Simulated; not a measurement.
**AlP(100) slab, H on both faces (90 atoms): support functions against a reference**

Aim: test how closely localised support functions follow the reference on AlP(100) slab, H on both faces (90 atoms), and at what cost. A setting counts as converged where the r.m.s. difference of forces stays under 1 % of the r.m.s. force.

Program: an electronic-structure code. Level of theory: Kohn-Sham DFT, PBE, PAW (set soft_2), plane waves. Results are calculated unless marked as measured.

Most raw output is cut from this account.

### Step 1. The structure

The cell holds 90 atoms: 27 Al, 27 P and 36 H. Its edges and angles: a = 11.589 Å, b = 11.589 Å, c = 18.561 Å, α = 90.0°, β = 90.0°, γ = 90.0°. It derives from AlP (zinc-blende). Zinc-blende AlP (a = 5.463 Å), (100) slab of 6 atomic planes, 3 x 3 surface cells, H on the broken bonds of both faces, 10 Å of vacuum; displaced by a Gaussian of 0.02 Å. Regions: slab, 54 atoms (27 Al and 27 P); hydrogen, 36 atoms (36 H). Vacuum lies along c.

What the set-up can't give: Caps of real hydrogen don't mimic the fractional bonds of a polar compound, so surface states and strained caps may belong to the model. Beside vacuum, support functions can miss their usual error bounds without a warning. Sampling is at Γ alone, for a cell whose shortest periodic width is 12 Å.

### Step 2. Plane-wave single point

The first run uses the default basis; a harder plane-wave run follows as the reference for the support functions.

The input, input.yaml:

```yaml
crystal:
  lattice:
    - [11.58877, 0.0, 0.0]
    - [0.0, 11.58877, 0.0]
    - [0.0, 0.0, 18.5608]
  atoms:
    - { symbol: Al, position: [0.26542, 0.16781, 0.38586] }
    - { symbol: P, position: [0.26796, 0.33433, 0.31606] }
    - { symbol: Al, position: [0.10083, 0.33669, 0.5344] }
    - { symbol: P, position: [0.10318, 0.16805, 0.46084] }
    - { symbol: Al, position: [0.26675, 0.16846, 0.68001] }
    - { symbol: P, position: [0.26358, 0.33514, 0.60816] }
    - { symbol: Al, position: [0.26675, 0.50004, 0.38793] }
    - { symbol: P, position: [0.26504, 0.66726, 0.31302] }
[... 78 atom lines left out ...]
    - { symbol: H, position: [0.0337, 0.99905, 0.26897] }
    - { symbol: H, position: [0.83286, 0.99966, 0.26982] }
    - { symbol: H, position: [0.04455, 0.83504, 0.73036] }
    - { symbol: H, position: [0.82035, 0.83211, 0.72903] }
kpoints:
  mp_grid: { grid: [1, 1, 1] }
hamiltonian:
  xc: pbe
scf:
  occupations: { method: fermi_dirac, width: 0.05 }
output:
  forces: true
  populations: true
  dos:
    method: { smearing: { sigma: 0.15 } }
    de: 0.1
    projected:
      site_lists:
        Al: [Al]
        H: [H]
        P: [P]
        slab: [0, 1, 2, 3, 4, 5, 6, 7, 8, 9, 10, 11, 12, 13, 14, 15, 16, 17, 18, 19, 20, 21, 22, 23, 24, 25, 26, 27, 28, 29, 30, 31, 32, 33, 34, 35, 36, 37, 38, 39, 40, 41, 42, 43, 44, 45, 46, 47, 48, 49, 50, 51, 52, 53]
        hydrogen: [54, 55, 56, 57, 58, 59, 60, 61, 62, 63, 64, 65, 66, 67, 68, 69, 70, 71, 72, 73, 74, 75, 76, 77, 78, 79, 80, 81, 82, 83, 84, 85, 86, 87, 88, 89]
  eigenvalues: true
  write_density: true
  write_potential: true
  volumetric_format: npy
```

Launch:

```
$ dft run input.yaml --threads 4 --pin off --max-ram 8192MiB --backend cpu --events-out ev --progress --plain --runs-dir out
```

Elapsed: 35 s, on 4 threads of Arm Neoverse V2, shared host; peak memory 2 GiB.

The program notes that the exchange-correlation potential is rough where the density is thin.

Numbers from this run:

- free energy: -35491.3596 eV
- free energy per atom: -394.3484 eV/atom
- SCF cycles: 19
- r.m.s. force component: 0.4299 eV/Å
- longest force: 1.63 eV/Å
- Fermi energy: 1.752 eV
- levels partly filled by over 2 per cent: 7
- spilling of the projection: 0.01157

The r.m.s. force component of 0.43 eV/Å sets the scale for the differences below.

### Step 3. Plane waves at 750 eV (750 eV)

The grid of the support functions holds more waves than the default cutoff, so they are judged against a harder plane-wave run.

input.yaml, the sections that differ from step 2:

```yaml
output:
  forces: true
  eigenvalues: true
basis:
  ecutwfc: "750 eV"
# crystal, kpoints, hamiltonian, scf: as in step 2
```

The job ended after 54 s (4 threads; peak memory 4.4 GiB).

Forces differ from the reference by 1.2 meV/Å r.m.s., 0.29 % of their size, well within a tolerance of 1 %; the energy by -1.1 meV/atom. It took 54 s and 19 cycles; the reference's time can't be set against it, since the two runs asked for unlike analyses.

### Step 4. Support functions medium

The cell is solved in localised support functions. Besides, the program derives a nominal cutoff of 420 eV for this run, against the reference's 750.

This step: Kohn-Sham DFT, PBE, PAW (set soft_2), localised support functions (medium).

input.yaml, the sections that differ from step 3:

```yaml
scf:
  occupations: { method: fermi_dirac, width: 0.05 }
  eigensolver: { kind: { support_functions: { accuracy: medium } } }
  mixing: { beta: 0.4 }
  max_iter: 150
output:
  forces: true
# crystal, kpoints, hamiltonian: as in step 3
# basis: removed
```

Elapsed: 2 min, on 4 threads; peak memory 2.9 GiB; 7.8 min of CPU time.

The program notes that the band table was not solved further than the SCF left it and it switched symmetry off. Further notices: vacuum switching off with vacuum.

Keys that differ from the reference: basis.ecutwfc removed, support_functions.accuracy = "medium", scf.max_iter = 150 and scf.mixing.beta = 0.4.

Forces differ from the reference by 0.16 meV/Å r.m.s., 0.037 % of their size, well within a tolerance of 1 %; the energy by -0.17 meV/atom. It took 2.2 times the reference's time (shared host, so rough). The two runs also began from different starting densities, which bears on cycles and time.

### Step 5. Support functions low

With localised support functions most steps grow linearly with size, though the diagonalisation grows faster unless the density matrix is cut; this run measures error and cost at this size. Besides, the program derives a nominal cutoff of 420 eV for this run, against the reference's 750.

This step: Kohn-Sham DFT, PBE, PAW (set soft_2), localised support functions (low).

input.yaml, the sections that differ from step 4:

```yaml
scf:
  occupations: { method: fermi_dirac, width: 0.05 }
  eigensolver: { kind: { support_functions: { accuracy: low } } }
  mixing: { beta: 0.4 }
  max_iter: 150
# crystal, kpoints, hamiltonian, output: as in step 4
```

The job ended after 1.8 min (4 threads; peak memory 2.8 GiB; 6.9 min of CPU time).

Keys that differ from the reference: basis.ecutwfc removed, support_functions.accuracy = "low", scf.max_iter = 150 and scf.mixing.beta = 0.4.

Forces differ from the reference by 0.4 meV/Å r.m.s., 0.093 % of their size, well within a tolerance of 1 %; the energy by -0.17 meV/atom. It took 2.0 times the reference's time (shared host, so rough). The two runs also began from different starting densities, which bears on cycles and time.

### Step 6. Support functions high

This step: Kohn-Sham DFT, PBE, PAW (set soft_2), localised support functions (high).

input.yaml, the sections that differ from step 5:

```yaml
scf:
  occupations: { method: fermi_dirac, width: 0.05 }
  eigensolver: { kind: { support_functions: { accuracy: high } } }
  mixing: { beta: 0.4 }
  max_iter: 150
# crystal, kpoints, hamiltonian, output: as in step 5
```

It took 6.8 min on 4 threads; peak memory 5.9 GiB; 27 min of CPU time.

Keys that differ from the reference: basis.ecutwfc removed, support_functions.accuracy = "high", scf.max_iter = 150 and scf.mixing.beta = 0.4.

Forces differ from the reference by 0.16 meV/Å r.m.s., 0.037 % of their size, well within a tolerance of 1 %; the energy by -0.19 meV/atom. It took 7.5 times the reference's time (shared host, so rough). The two runs also began from different starting densities, which bears on cycles and time.

### Step 7. Support functions medium, radius 3.87 Å

The radius confines each support function; a larger one gives more freedom and more work per atom. Besides, the program derives a nominal cutoff of 420 eV for this run, against the reference's 750.

This step: Kohn-Sham DFT, PBE, PAW (set soft_2), localised support functions (medium).

input.yaml, the sections that differ from step 6:

```yaml
scf:
  occupations: { method: fermi_dirac, width: 0.05 }
  eigensolver: { kind: { support_functions: { accuracy: medium, radius: 3.87 } } }
  mixing: { beta: 0.4 }
  max_iter: 150
# crystal, kpoints, hamiltonian, output: as in step 6
```

It took 93 s on 4 threads; peak memory 2.8 GiB; 6 min of CPU time.

Keys that differ from the reference: basis.ecutwfc removed, support_functions.accuracy = "medium", support_functions.radius = 3.87, scf.max_iter = 150 and scf.mixing.beta = 0.4.

Forces differ from the reference by 0.22 meV/Å r.m.s., 0.050 % of their size, well within a tolerance of 1 %; the energy by -0.17 meV/atom. It took 1.7 times the reference's time (shared host, so rough). The two runs also began from different starting densities, which bears on cycles and time.

### Step 8. Support functions medium, radius 4.19 Å

input.yaml, the sections that differ from step 7:

```yaml
scf:
  occupations: { method: fermi_dirac, width: 0.05 }
  eigensolver: { kind: { support_functions: { accuracy: medium, radius: 4.19 } } }
  mixing: { beta: 0.4 }
  max_iter: 150
# crystal, kpoints, hamiltonian, output: as in step 7
```

Run time: 2.2 min. Hardware: 4 threads; peak memory 3.1 GiB; 8.7 min of CPU time.

Keys that differ from the reference: basis.ecutwfc removed, support_functions.accuracy = "medium", support_functions.radius = 4.19, scf.max_iter = 150 and scf.mixing.beta = 0.4.

Forces differ from the reference by 0.21 meV/Å r.m.s., 0.048 % of their size, well within a tolerance of 1 %; the energy by -0.17 meV/atom. It took 2.5 times the reference's time (shared host, so rough). The two runs also began from different starting densities, which bears on cycles and time.

### Step 9. Support functions medium, radius 4.47 Å

input.yaml, the sections that differ from step 8:

```yaml
scf:
  occupations: { method: fermi_dirac, width: 0.05 }
  eigensolver: { kind: { support_functions: { accuracy: medium, radius: 4.47 } } }
  mixing: { beta: 0.4 }
  max_iter: 150
# crystal, kpoints, hamiltonian, output: as in step 8
```

Run time: 2.6 min. Hardware: 4 threads; peak memory 3.3 GiB.

Keys that differ from the reference: basis.ecutwfc removed, support_functions.accuracy = "medium", support_functions.radius = 4.47, scf.max_iter = 150 and scf.mixing.beta = 0.4.

Forces differ from the reference by 0.16 meV/Å r.m.s., 0.037 % of their size, well within a tolerance of 1 %; the energy by -0.17 meV/atom. It took 2.9 times the reference's time (shared host, so rough). The two runs also began from different starting densities, which bears on cycles and time.

### Step 10. Support functions medium, radius 4.79 Å

input.yaml, the sections that differ from step 9:

```yaml
scf:
  occupations: { method: fermi_dirac, width: 0.05 }
  eigensolver: { kind: { support_functions: { accuracy: medium, radius: 4.79 } } }
  mixing: { beta: 0.4 }
  max_iter: 150
# crystal, kpoints, hamiltonian, output: as in step 9
```

The job ended after 2.9 min (4 threads; peak memory 3.7 GiB).

Keys that differ from the reference: basis.ecutwfc removed, support_functions.accuracy = "medium", support_functions.radius = 4.79, scf.max_iter = 150 and scf.mixing.beta = 0.4.

Forces differ from the reference by 0.17 meV/Å r.m.s., 0.040 % of their size, well within a tolerance of 1 %; the energy by -0.17 meV/atom. It took 3.3 times the reference's time (shared host, so rough). The two runs also began from different starting densities, which bears on cycles and time.

### Step 11. Support functions medium, radius 5.38 Å

input.yaml, the sections that differ from step 10:

```yaml
scf:
  occupations: { method: fermi_dirac, width: 0.05 }
  eigensolver: { kind: { support_functions: { accuracy: medium, radius: 5.38 } } }
  mixing: { beta: 0.4 }
  max_iter: 150
# crystal, kpoints, hamiltonian, output: as in step 10
```

Run time: 4.5 min. Hardware: 4 threads; peak memory 4.4 GiB; 18 min of CPU time.

Keys that differ from the reference: basis.ecutwfc removed, support_functions.accuracy = "medium", support_functions.radius = 5.38, scf.max_iter = 150 and scf.mixing.beta = 0.4.

Forces differ from the reference by 0.25 meV/Å r.m.s., 0.058 % of their size, well within a tolerance of 1 %; the energy by -0.17 meV/atom. It took 5.0 times the reference's time (shared host, so rough). The two runs also began from different starting densities, which bears on cycles and time.

### Step 12. Support functions medium, radius 5.98 Å

input.yaml, the sections that differ from step 11:

```yaml
scf:
  occupations: { method: fermi_dirac, width: 0.05 }
  eigensolver: { kind: { support_functions: { accuracy: medium, radius: 5.98 } } }
  mixing: { beta: 0.4 }
  max_iter: 150
# crystal, kpoints, hamiltonian, output: as in step 11
```

Wall time 7 min (4 threads); peak memory 5.2 GiB.

Keys that differ from the reference: basis.ecutwfc removed, support_functions.accuracy = "medium", support_functions.radius = 5.98, scf.max_iter = 150 and scf.mixing.beta = 0.4.

Forces differ from the reference by 0.23 meV/Å r.m.s., 0.053 % of their size, well within a tolerance of 1 %; the energy by -0.17 meV/atom. It took 7.7 times the reference's time (shared host, so rough). The two runs also began from different starting densities, which bears on cycles and time.

### Step 13. Another try, on a changed input

The input is spoilt on purpose; the run shows how that looks.

This step: Kohn-Sham DFT, PBE, PAW (set soft_2), plane waves.

input.yaml, the sections that differ from step 12:

```yaml
scf:
  occupations: { method: fermi_dirac, width: 0.05 }
  max_iter: 2.5
# crystal, kpoints, hamiltonian, output: as in step 12
```

Wall time 0.01 s (4 threads); peak memory 0.023 GiB.

The program refused the input before any cycle.

The program's message: “Error: YAML parse error: error: line 103 column 13: invalid u64”

The fault in the input: a value that the key doesn't take.

### Step 14. Other settings

Changed here: crystal.symmetry.detect = false and scf.initial_density.chi_scale = 0.3.

The input, input.yaml:

```yaml
crystal:
  lattice:
    - [11.58877, 0.0, 0.0]
    - [0.0, 11.58877, 0.0]
    - [0.0, 0.0, 18.5608]
  atoms:
    [... the 90 atom lines of step 2 ...]
  symmetry: { detect: false }
kpoints:
  mp_grid: { grid: [1, 1, 1] }
hamiltonian:
  xc: pbe
scf:
  occupations: { method: fermi_dirac, width: 0.05 }
  initial_density: { chi_scale: 0.3 }
output:
  forces: true
  populations: true
  dos:
    method: { smearing: { sigma: 0.08 } }
    de: 0.1
    projected:
      site_lists:
        Al: [Al]
        H: [H]
        P: [P]
        slab: [0, 1, 2, 3, 4, 5, 6, 7, 8, 9, 10, 11, 12, 13, 14, 15, 16, 17, 18, 19, 20, 21, 22, 23, 24, 25, 26, 27, 28, 29, 30, 31, 32, 33, 34, 35, 36, 37, 38, 39, 40, 41, 42, 43, 44, 45, 46, 47, 48, 49, 50, 51, 52, 53]
        hydrogen: [54, 55, 56, 57, 58, 59, 60, 61, 62, 63, 64, 65, 66, 67, 68, 69, 70, 71, 72, 73, 74, 75, 76, 77, 78, 79, 80, 81, 82, 83, 84, 85, 86, 87, 88, 89]
  eigenvalues: true
```

Wall time 46 s (4 threads); peak memory 2 GiB; 3 min of CPU time.

Forces differ from the reference by 0.035 meV/Å r.m.s., 0.0082 % of their size, well within a tolerance of 1 %.

### Step 15. All settings compared

Each row is set against the plane-wave reference (Kohn-Sham DFT, PBE, PAW (set soft_2), plane waves; r.m.s. force component 0.430 eV/Å). Energies are set beside the reference only for runs with its functional, potentials and electron count. Times are for 4 threads of Arm Neoverse V2, shared host. The reference's time includes the DOS and grids, which some other runs skip.

| run | Δ force, r.m.s. (meV/Å) | share of r.m.s. force (%) | Δ energy (meV/atom) | cycles | time | host memory (GiB) |
| --- | --- | --- | --- | --- | --- | --- |
| reference | - | - | - | 19 | 35 s | 2.0 |
| plane waves at 750 eV (750 eV) | 1.23 | 0.285 | -1.14 | 19 | 54 s | 4.4 |
| crystal.symmetry.detect = false and scf.initial_density.chi_scale = 0.3 | 0.035 | 0.0082 | - | 23 | 46 s | 2.0 |

### Step 16. All settings compared

Each row is set against the run with plane waves at 750 eV (Kohn-Sham DFT, PBE, PAW (set soft_2), plane waves; r.m.s. force component 0.429 eV/Å). Energies are set beside the reference only for runs with its functional, potentials and electron count. Times are for 4 threads of Arm Neoverse V2, shared host.

| run | Δ force, r.m.s. (meV/Å) | share of r.m.s. force (%) | Δ energy (meV/atom) | cycles | time | host memory (GiB) |
| --- | --- | --- | --- | --- | --- | --- |
| reference | - | - | - | 19 | 54 s | 4.4 |
| support functions medium | 0.161 | 0.0374 | -0.174 | 24 | 2 min | 2.9 |
| support functions low | 0.4 | 0.0931 | -0.174 | 22 | 1.8 min | 2.8 |
| support functions high | 0.159 | 0.0371 | -0.191 | 28 | 6.8 min | 5.9 |
| support functions medium, radius 3.87 Å | 0.216 | 0.0503 | -0.174 | 20 | 93 s | 2.8 |
| support functions medium, radius 4.19 Å | 0.206 | 0.048 | -0.174 | 25 | 2.2 min | 3.1 |
| support functions medium, radius 4.47 Å | 0.159 | 0.037 | -0.174 | 24 | 2.6 min | 3.3 |
| support functions medium, radius 4.79 Å | 0.173 | 0.0403 | -0.174 | 24 | 2.9 min | 3.7 |
| support functions medium, radius 5.38 Å | 0.25 | 0.0582 | -0.174 | 24 | 4.5 min | 4.4 |
| support functions medium, radius 5.98 Å | 0.227 | 0.0528 | -0.174 | 24 | 7 min | 5.2 |

[end of part 1 of 2]

[Logs are printed without paths, hosts, clocks, repeated set-up lines and the standing remarks that a program may print on its own settings, such as how far it seeks lower states.]

[Hosts, paths, dates, database ids (printed as entryN), source tags and the programs' standing remarks are cut or masked in the printed files.]
